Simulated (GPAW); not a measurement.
```xyz
5
Lattice="2.950 0.000 0.000 1.475 2.555 0.000 0.000 0.000 25.306" Properties=species:S:1:pos:R:3 subject="Si/Ti(0001): work function by functional and basis" method="GPAW, PAW setups; slab in vacuum (and 2 further levels or steps)" program="GPAW 26.7.0" settings_of_one_run="mode pw, cutoff 400 eV, PBE, k mesh (12, 12), fermi-dirac smearing, smearing width 0.1 eV, nbands 200, dipole on, probe 5.8 Å" cost="10 runs, 74 min in all on 1 thread of Arm Neoverse V1, shared host (the runs of this entry)" notes="The runs had no spin polarisation, so a magnetic state, which thin layers of d-metal atoms can have, wasn’t tested. The in-plane lattice was kept as typed, which isn’t the functional’s own and leaves some strain; spin-orbit coupling and temperature are left out." work_function_upper_and_lower_face="5.072 and 4.413 eV" dipole_along_the_normal="-0.0275 e Å"
Ti    2.950    1.703    8.000
Ti    0.000    0.000   10.342
Ti    2.950    1.703   12.727
Ti    0.000    0.000   14.989
Si    1.475    0.852   17.169
```

[Logs are printed without paths, hosts, clocks, repeated set-up lines and the standing remarks that a program may print on its own settings, such as how far it seeks lower states.]

[Hosts, paths, dates, database ids (printed as entryN), source tags and the programs' standing remarks are cut or masked in the printed files.]
